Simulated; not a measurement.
**Ti2CO2/Ti2CO2 (MXene bilayer): band gap by G0W0 on HSE06**

Wanted: the fundamental gap of Ti2CO2/Ti2CO2 (MXene bilayer) with a many-body correction, and what it costs.

Method: HSE06, then G0W0 on it, plane waves, PAW, in the unnamed code.

**1. Set-up**

The cell holds 10 atoms: 2 C, 4 Ti and 4 O. Its edges and angles: a = 2.983 Å, b = 2.983 Å, c = 46.400 Å, α = 90.0°, β = 90.0°, γ = 120.0°. Regions: layer 1 (Ti2CO2), 5 atoms (1 C, 2 Ti and 2 O); layer 2 (Ti2CO2), 5 atoms (1 C, 2 Ti and 2 O). Vacuum lies along c.

The structure was relaxed with PBEsol-D3(BJ). The runs that relaxed it are not among those shown. The Coulomb interaction is cut off across the vacuum.

**2. The starting point: HSE06**

HSE06 mixes in a quarter of exact exchange at short range. Exchange couples all pairs of k points, which makes a full band path dear, so levels are read on the mesh and at chosen points.

This step: DFT, HSE06, plane waves, PAW; PAW set soft_1.

The input, input.yaml:

```yaml
crystal:
  lattice:
    - [2.9826688811, 0.0, 0.0]
    - [-1.4913344405, 2.5830670221, 0.0]
    - [0.0, 0.0, 46.4]
  atoms:
    - { symbol: C, position: [0.0, 0.0, 0.4225925787] }
    - { symbol: Ti, position: [0.3333333333, 0.6666666667, 0.4504337059] }
    - { symbol: Ti, position: [0.6666666667, 0.3333333333, 0.394745721] }
    - { symbol: O, position: [0.6666666667, 0.3333333333, 0.469926986] }
    - { symbol: O, position: [0.3333333333, 0.6666666667, 0.375140669] }
    - { symbol: C, position: [0.3333333333, 0.6666666667, 0.5774074213] }
    - { symbol: Ti, position: [0.6666666667, 0.3333333333, 0.605254279] }
    - { symbol: Ti, position: [0.0, 0.0, 0.5495662941] }
    - { symbol: O, position: [0.0, 0.0, 0.624859331] }
    - { symbol: O, position: [0.6666666667, 0.3333333333, 0.530073014] }
  periodic: [true, true, false]
kpoints:
  mp_grid: { grid: [6, 6, 1] }
  band_path:
    path: [[0.0, 0.0, 0.0], [0.5, 0.0, 0.0], [0.3333333333, 0.3333333333, 0.0]]
    npoints: 1
hamiltonian:
  xc: hse06
  pseudopotentials: { kind: paw, paw: { folder: soft_1 } }
scf:
  occupations: { method: fixed }
  n_extra_bands: 7
output:
  eigenvalues: true
```

The run is started by

```sh
dft run input.yaml --threads 4 --pin off --max-ram 17510MiB --backend cpu --events-out ev --progress --plain --runs-dir out
```

Numbers of over 12 decimals in the logs are rounded to 6 here.

The log of the run:

```text
scf.n_extra_bands = 7 over 40 filled bands (N_el = 80.0): the run solves 47 bands
Engine: dft, aarch64-unknown-linux-gnu
Pseudopotentials: kind: paw
Pseudopotential: C, paw, valence charge 4, recommended cutoff 420 eV (normal), soft_1/C.paw
Pseudopotential: Ti, paw, valence charge 12, recommended cutoff 420 eV (normal), soft_1/Ti.paw
Pseudopotential: O, paw, valence charge 6, recommended cutoff 420 eV (normal), soft_1/O.paw
Functional definition: HSE06
  parameter a = 0.25
  parameter omega = 0.11/bohr
  exchange = pbe_x - a*pbe_x_sr(omega) + a*exact_x_sr(omega)
  correlation = pbe_c
davidson cushion auto → on  (no smearing: the cushion is to keep the highest requested band from converging to the state above it; pin scf.eigensolver.cushion to override)
Crystal: 10 atoms, lattice volume = 357.486 Å³
Basis set: ecut = 420 eV, 6815 PW (Γ)
Bands: 47, of which v1, the nominal top of the filled ones, is band 40 counted from 1 (39 counted from 0)
Symmetry: 12 space group operations
Space group: P-3m1 (ITA 164), of the structure as read, at distance tolerance 7.1e-5 Å
k-points: 7 of 36
Non-local potential: C, projectors of the file, l = 0: 2, l = 1: 2, l = 2: 1
Non-local potential: Ti, projectors of the file, l = 0: 3, l = 1: 2, l = 2: 3, l = 3: 1
Non-local potential: O, projectors of the file, l = 0: 2, l = 1: 2, l = 2: 1
PAW form: soft (Blöchl's): semilocal exchange-correlation on the pseudo side does not see the compensation charge
PAW frozen core: C, regenerated for the run's functional, and the local potential with it (the file was generated under x = pbe(κ = 0.804, μ = 0.219515), c = pbe(β = 0.066725))
PAW frozen core: Ti, regenerated for the run's functional, and the local potential with it (the file was generated under x = pbe(κ = 0.804, μ = 0.219515), c = pbe(β = 0.066725))
PAW frozen core: O, regenerated for the run's functional, and the local potential with it (the file was generated under x = pbe(κ = 0.804, μ = 0.219515), c = pbe(β = 0.066725))
PAW one-centre angular grid: C, 110 points (default); XC on 64 Gauss nodes
PAW one-centre angular grid: Ti, 590 points (default); XC on 64 Gauss nodes
PAW one-centre angular grid: O, 110 points (default); XC on 96 Gauss nodes
Initial density: superposition of atomic densities (neutral atoms: chi_scale 0, normalization atom)
Initial wavefunctions: pseudopotential atomic-orbital guess
Functional: x = pbe(κ = 0.804, μ = 0.219515), c = pbe(β = 0.066725), warm-up for x = pbe(κ = 0.804, μ = 0.219515) + 0.25 (exact − pbe) at short range (hse, ω = 0.207870 Å⁻¹), c = pbe(β = 0.066725); HSE06 as pw.x's `hse` composes it (authors' and Libxc's form: `xc: wpbeh`)
iter 1 solved again at ethr=7.75e-2 eV; its pass at ethr=1.00e-1 eV (dr2=6.20e1 eV) is discarded
SCF iter   1: F=—  HF=-12794.918297 eV  |F-HF|=—  |Δ(HF+E_count)|=         —  Δρ=1.21e-1  dr2=6.17e1  ethr=7.75e-2  ⟨swp⟩=2.0  Hψ=1742  notcnv=0
preconditioner: auto → none  [insulator: Δε(μ)=2.808 eV  Ē_g=10.997 eV  n_scr=30 (ndim 8)  ℏωp=13.6 eV  f_vac=0.681]
SCF iter   2: F=—  HF=-12801.343203 eV  |F-HF|=—  |Δ(HF+E_count)|=    6.42e0  Δρ=2.06e-1  dr2=1.70e2  ethr=7.71e-2  ⟨swp⟩=4.6  Hψ=1061  notcnv=0  recentre
SCF iter   3: F=—  HF=-12782.740088 eV  |F-HF|=—  |Δ(HF+E_count)|=    1.86e1  Δρ=5.07e-2  dr2=1.12e1  ethr=7.71e-2  ⟨swp⟩=4.0  Hψ=950  notcnv=0
SCF iter   4: F=—  HF=-12780.860177 eV  |F-HF|=—  |Δ(HF+E_count)|=    1.88e0  Δρ=2.35e-2  dr2=2.19e0  ethr=1.40e-2  ⟨swp⟩=2.6  Hψ=734  notcnv=0
SCF iter   5: F=—  HF=-12780.642945 eV  |F-HF|=—  |Δ(HF+E_count)|=   2.17e-1  Δρ=1.04e-2  dr2=2.21e-1  ethr=2.74e-3  ⟨swp⟩=4.3  Hψ=923  notcnv=0  defer=1
SCF iter   6: F=—  HF=-12780.667679 eV  |F-HF|=—  |Δ(HF+E_count)|=   2.47e-2  Δρ=5.99e-3  dr2=5.63e-1  ethr=2.76e-4  ⟨swp⟩=4.4  Hψ=841  notcnv=0  defer=1  recentre
SCF iter   7: F=—  HF=-12780.636756 eV  |F-HF|=—  |Δ(HF+E_count)|=   3.09e-2  Δρ=4.26e-3  dr2=1.08e-1  ethr=2.76e-4  ⟨swp⟩=3.3  Hψ=762  notcnv=0
SCF iter   8: F=—  HF=-12780.626146 eV  |F-HF|=—  |Δ(HF+E_count)|=   1.06e-2  Δρ=1.64e-3  dr2=1.15e-2  ethr=1.35e-4  ⟨swp⟩=2.0  Hψ=728  notcnv=0
iter 9 solved again at ethr=1.26e-6 eV; its pass at ethr=1.44e-5 eV (dr2=1.01e-3 eV) is discarded
[...]
SCF 1 stopped early in 13 iterations: F = -12780.625155 eV  dr2 = 1.81e-6
  greatest PAW one-centre occupation: 0.999 electrons in one spin orbital (limit 2), on the Ti atom at site 6 (counted from 0), in its partial waves of l = 0
Initial density: handed on by an earlier stage of this run
Initial wavefunctions: those handed on with the density
Functional: x = pbe(κ = 0.804, μ = 0.219515) + 0.25 (exact − pbe) at short range (hse, ω = 0.207870 Å⁻¹), c = pbe(β = 0.066725); HSE06 as pw.x's `hse` composes it (authors' and Libxc's form: `xc: wpbeh`)
Exchange kernel: α = 0.2500, screened, ω = 0.2079 Å⁻¹, Wigner–Seitz truncation, v(0) = 1042.4505 eV·Å³, q-mesh 6×6×1, nearest image of the exchange supercell L = 17.90 Å, pair-density grid 15×15×216, without the augmentation charges, whose exchange is taken in its separable form by FFT convolution over the k-point mesh (sized by the pseudopotential files, 18×18×320 at the most), smooth part of the exact exchange by density-matrix convolution
Frozen-core exchange: fock
[...]
preconditioner: auto → none  [insulator: Δε(μ)=1.229 eV  Ē_g=11.123 eV  n_scr=30 (ndim 8)  ℏωp=13.6 eV  f_vac=0.694]
[...]
SCF iter   8: F=—  HF=-12778.351488 eV  |F-HF|=—  |Δ(HF+E_count)|=   5.00e-3  Δρ=4.83e-4  dr2=1.62e-3  ethr=2.27e-8  ⟨swp⟩=8.6  Hψ=1596  notcnv=0  defer=5
SCF iter   9: F=-12778.351053 eV  HF=-12778.351123 eV  |F-HF|=7.01e-5  |Δ(HF+E_count)|=   3.66e-4  Δρ=1.41e-4  dr2=8.61e-5  ethr=2.27e-8  ⟨swp⟩=5.1  Hψ=1351  notcnv=0
SCF 2 stopped early in 9 iterations: F = -12778.351053 eV  dr2 = 8.61e-5
hybrid outer 1: dexx = +1.179e-1 eV, tail = 5.67e-4 eV
Exchange kernel: α = 0.2500, screened, ω = 0.2079 Å⁻¹, Wigner–Seitz truncation, v(0) = 1042.4505 eV·Å³, q-mesh 6×6×1, nearest image of the exchange supercell L = 17.90 Å, pair-density grid 15×15×216, without the augmentation charges, whose exchange is taken in its separable form by FFT convolution over the k-point mesh (sized by the pseudopotential files, 18×18×320 at the most), smooth part of the exact exchange by density-matrix convolution
Frozen-core exchange: fock
SCF iter   1: F=—  HF=-12778.350215 eV  |F-HF|=—  |Δ(HF+E_count)|=         —  Δρ=1.79e-4  dr2=1.46e-4  ethr=3.55e-6  ⟨swp⟩=4.6  Hψ=787  notcnv=0
preconditioner: auto → none  [insulator: Δε(μ)=0.985 eV  Ē_g=10.580 eV  n_scr=30 (ndim 8)  ℏωp=13.6 eV  f_vac=0.695]
iter 2 solved again at ethr=3.93e-9 eV; its pass at ethr=1.63e-7 eV (dr2=3.14e-6 eV) is discarded
SCF iter   2: F=—  HF=-12778.350193 eV  |F-HF|=—  |Δ(HF+E_count)|=   2.15e-5  Δρ=4.07e-5  dr2=1.61e-5  ethr=3.93e-9  ⟨swp⟩=3.3  Hψ=1790  notcnv=0
SCF iter   3: F=—  HF=-12778.350266 eV  |F-HF|=—  |Δ(HF+E_count)|=   7.32e-5  Δρ=3.53e-5  dr2=3.81e-6  ethr=3.93e-9  ⟨swp⟩=6.3  Hψ=1205  notcnv=0
SCF iter   4: F=—  HF=-12778.350266 eV  |F-HF|=—  |Δ(HF+E_count)|=   5.32e-7  Δρ=1.61e-5  dr2=3.66e-6  ethr=3.61e-9  ⟨swp⟩=4.0  Hψ=852  notcnv=0
SCF iter   5: F=—  HF=-12778.350277 eV  |F-HF|=—  |Δ(HF+E_count)|=   1.10e-5  Δρ=1.42e-5  dr2=9.10e-7  ethr=1.19e-9  ⟨swp⟩=6.6  Hψ=1071  notcnv=0
SCF iter   6: F=—  HF=-12778.350279 eV  |F-HF|=—  |Δ(HF+E_count)|=   1.71e-6  Δρ=9.00e-6  dr2=3.18e-7  ethr=1.02e-9  ⟨swp⟩=6.0  Hψ=989  notcnv=0
SCF iter   7: F=-12778.350279 eV  HF=-12778.350279 eV  |F-HF|=2.87e-8  |Δ(HF+E_count)|=   3.34e-7  Δρ=3.19e-6  dr2=3.69e-8  ethr=3.80e-10  ⟨swp⟩=6.1  Hψ=1058  notcnv=0
SCF 3 converged in 7 iterations: F = -12778.350279 eV  dr2 = 3.69e-8
hybrid outer 2: dexx = +1.466e-4 eV, tail = 4.35e-7 eV, Δε = 1.32e-2 eV (about 3.87e-4 eV left of the loop's levels)
the search or the solves at the SCF's close seem to have found levels that the self-consistency loop had missed (the run counts 1). By its estimate they hold under 1e-12 electrons; where the run keeps them, the occupations were computed again with them
NSCF: frozen V_eff on 3 k-points
hybrid SCF converged: 2 outer / 16 inner (+13 warm-up), last move |dexx| = 1.47e-4 eV, tail = 4.35e-7 eV
Stability not checked: this state was not tested for a lower state beside it, because the functional holds exact exchange (a hybrid, or Hartree-Fock), whose exchange loop this test does not read (fock_operator; see scf.lower_state_search)
Free energy (F): -12778.350286 eV
Frozen-core exchange: fock
Harris-Foulkes:  -12778.350286 eV  (|F-HF|=2.87e-8)
Internal energy: -12778.350286 eV  (E = F + TS)
E sigma→0 (E₀):  -12778.350286 eV
Fermi energy:    -6.330466 eV
--- Per-component energies (eV) ---
  E_band       = -2279.008265
  E_kinetic    = 1974.483647
  E_local      = -536167.993230  (includes V_loc(G=0)·N_el)
  E_nonlocal   = 473.336704
  E_hartree    = 266773.340445
  E_xc         = -685.972485
  E_vxc        = -856.013632  (∫ρ·V_xc dr)
  E_exx        = -254.462319  (= α·E_x^exact, valence–valence)
  E_paw        = -4919.411363  (= ΣΔE_a)
  E_vpaw       = -740.600784  (= ΣTr[D̂ρ^β])
  E_aug_tail   = 0.002847  (compensation charges beyond the density's cutoff)
  E_ewald      = 260029.154295
  E_core_change = -0.828828  (= ΣΔE_core)
  E_smearing   = -0.000000  (= −TS)
  E_closure    = 0.000000  (closes the sum)
  Σ components = -12778.350286   (vs F -12778.350286, Δ=3.46e-11)
--- Band table (eV; the first three rows and the last of 7) ---
  k-point 0: bands = [... 36 lower, -6.3503, -6.3503, -6.3305, -6.3305, -4.8166, -4.8166, -4.8147, -4.8147, ... 3 higher]
  k-point 1: bands = [... 36 lower, -7.6996, -7.5231, -7.4643, -7.4523, -4.8137, -4.7739, -3.9520, -3.9427, ... 3 higher]
  k-point 2: bands = [... 36 lower, -8.5687, -8.5312, -8.1456, -8.1376, -5.1559, -5.1069, -3.5126, -3.5068, ... 3 higher]
  k-point 6: bands = [... 36 lower, -10.0092, -9.8245, -9.8245, -9.5811, -4.1390, -4.1390, -3.6069, -3.6069, ... 3 higher]
  the weakly bound empty levels are not read free of the cell's end (exact_exchange)
```

Elapsed: 2.5 min, on 4 threads of Arm Neoverse V1, shared host; peak memory 5.5 GiB; 9.3 min of CPU time.

Numbers from this step:

```
gap                             : 0.9822 eV
valence top at                  : Γ
conduction bottom at            : M
least direct gap                : 1.514 eV
cell height                     : 46.4 Å
thickness between outer atoms   : 11.59 Å
ionisation potential (top face) : 6.330 eV
electron affinity (top face)    : 5.348 eV
exact-exchange fraction         : 0.25
```

The gap is indirect, with the least direct gap 0.53 eV higher.

(Continued in part 2 of 2.)

[Paths, hosts, dates, memory and timing lines, banners, echoed tables and standing remarks are left out of the program output.]

[Logs are printed without paths, hosts, clocks, repeated set-up lines and the standing remarks that a program may print on its own settings, such as how far it seeks lower states.]

[Runs of the session that timed out or met a known fault of the program may be left out.]

[Cells called generated may have been cut or substituted from an entry of the Crystallography Open Database or the Materials Project.]

[Hosts, paths, dates, database ids (printed as entryN), source tags and the programs' standing remarks are cut or masked in the printed files.]
